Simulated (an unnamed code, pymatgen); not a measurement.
# From a powder pattern to the unit cell

Radiation: Co Kα (mean) X-rays, λ = 1.79026 Å. One phase. Its formula is CaAl2Pb2.

The pattern is calculated, not measured: kinematic powder X-ray diffraction, neutral independent atoms without anomalous dispersion, Lorentz-polarisation factor of an unpolarised beam without monochromator (pymatgen; no thermal factor). In this Laue class inequivalent planes fall at the same angle; a line is named by one strong member, which may differ between radiations. Listed are lines of intensity 2 or more between 0° and 70°.

| 2θ (°) | d (Å) | I |
| --- | --- | --- |
| 25.967 | 3.9842 | 22.5 |
| 26.994 | 3.8353 | 25.0 |
| 29.330 | 3.5357 | 100.0 |
| 37.805 | 2.7631 | 32.8 |
| 45.802 | 2.3003 | 37.8 |
| 49.162 | 2.1519 | 37.2 |
| 53.403 | 1.9921 | 3.5 |
| 53.971 | 1.9727 | 25.0 |
| 55.323 | 1.9281 | 18.7 |
| 55.652 | 1.9176 | 4.4 |
| 60.840 | 1.7679 | 8.5 |
| 62.402 | 1.7279 | 2.7 |
| 69.448 | 1.5714 | 13.9 |

**Task.** Index the lines, give the cell and say what the absences tell of the space group.

A cell with hexagonal axes accounts for every line: 1/d² = 4(h² + hk + k²)/(3a²) + l²/c². Least squares over the listed lines gives 4/(3a²) = 0.062997 and 1/c² = 0.016996 Å⁻².

```
2θ (°)  1/d² obs  hkl  1/d² calc
25.967   0.06300  100    0.06300
26.994   0.06798  002    0.06798
29.330   0.07999  011    0.07999
37.805   0.13098  012    0.13098
45.802   0.18899  110    0.18899
49.162   0.21596  103    0.21596
53.403   0.25199  200    0.25199
53.971   0.25697  112    0.25697
55.323   0.26898  201    0.26898
55.652   0.27194  004    0.27194
60.840   0.31997  202    0.31997
62.402   0.33493  014    0.33493
69.448   0.40495  203    0.40495
```

Cell: a = 4.6006 Å, c = 7.6706 Å; volume 140.6 Å³.

In the true structure no condition holds for general hkl: the lattice is primitive. The space group sets no further condition on zones or rows. Absences alone leave P3, P-3, P312, P321, P3m1, P31m, P-31m, P-3m1, P6, P-6, P6/m, P622, P6mm, P-6m2, P-62m and P6/mmm; intensities must choose among them. The listed lines don't settle it: they also obey conditions that the true group lacks (for one, hhl: l=2n), since the lines that break them are weak, overlapped or out of range. Groups such as P31c, P-31c, P6_3mc, P-62c, P6_3/mmc, P6_3, P6_3/m and P6_322, each with conditions of its own, can't be excluded from this list.

In the model, 1 formula unit of CaAl2Pb2 fills the cell, 28.1 Å³ a site, density 6.00 g/cm³.

Structure used (CaAl₂Pb₂, P-3m1 (no. 164)):

| site | atom | x | y | z |
| --- | --- | --- | --- | --- |
| 2d | Pb | 2/3 | 1/3 | 0.7564 |
| 1a | Ca | 0 | 0 | 0 |
| 2d | Al | 2/3 | 1/3 | 0.3790 |

A made-up structure: cell and coordinates come from a PBE relaxation of a made-up starting structure.

What the underlying runs cost (CaAl2Pb2), all on 4 threads of Arm Neoverse V2, shared host:

| program | run | level | atoms | k-mesh | cutoff | wall time |
| --- | --- | --- | --- | --- | --- | --- |
| pymatgen | X-ray powder pattern | – | – | – | – | 1.2 s |
| unnamed code | cell relaxation | PBE | 5 | 7×7×4 | 420 eV | 10 s |

[Logs are printed without paths, hosts, clocks, repeated set-up lines and the standing remarks that a program may print on its own settings, such as how far it seeks lower states.]

[A formula made up here can match a known compound.]
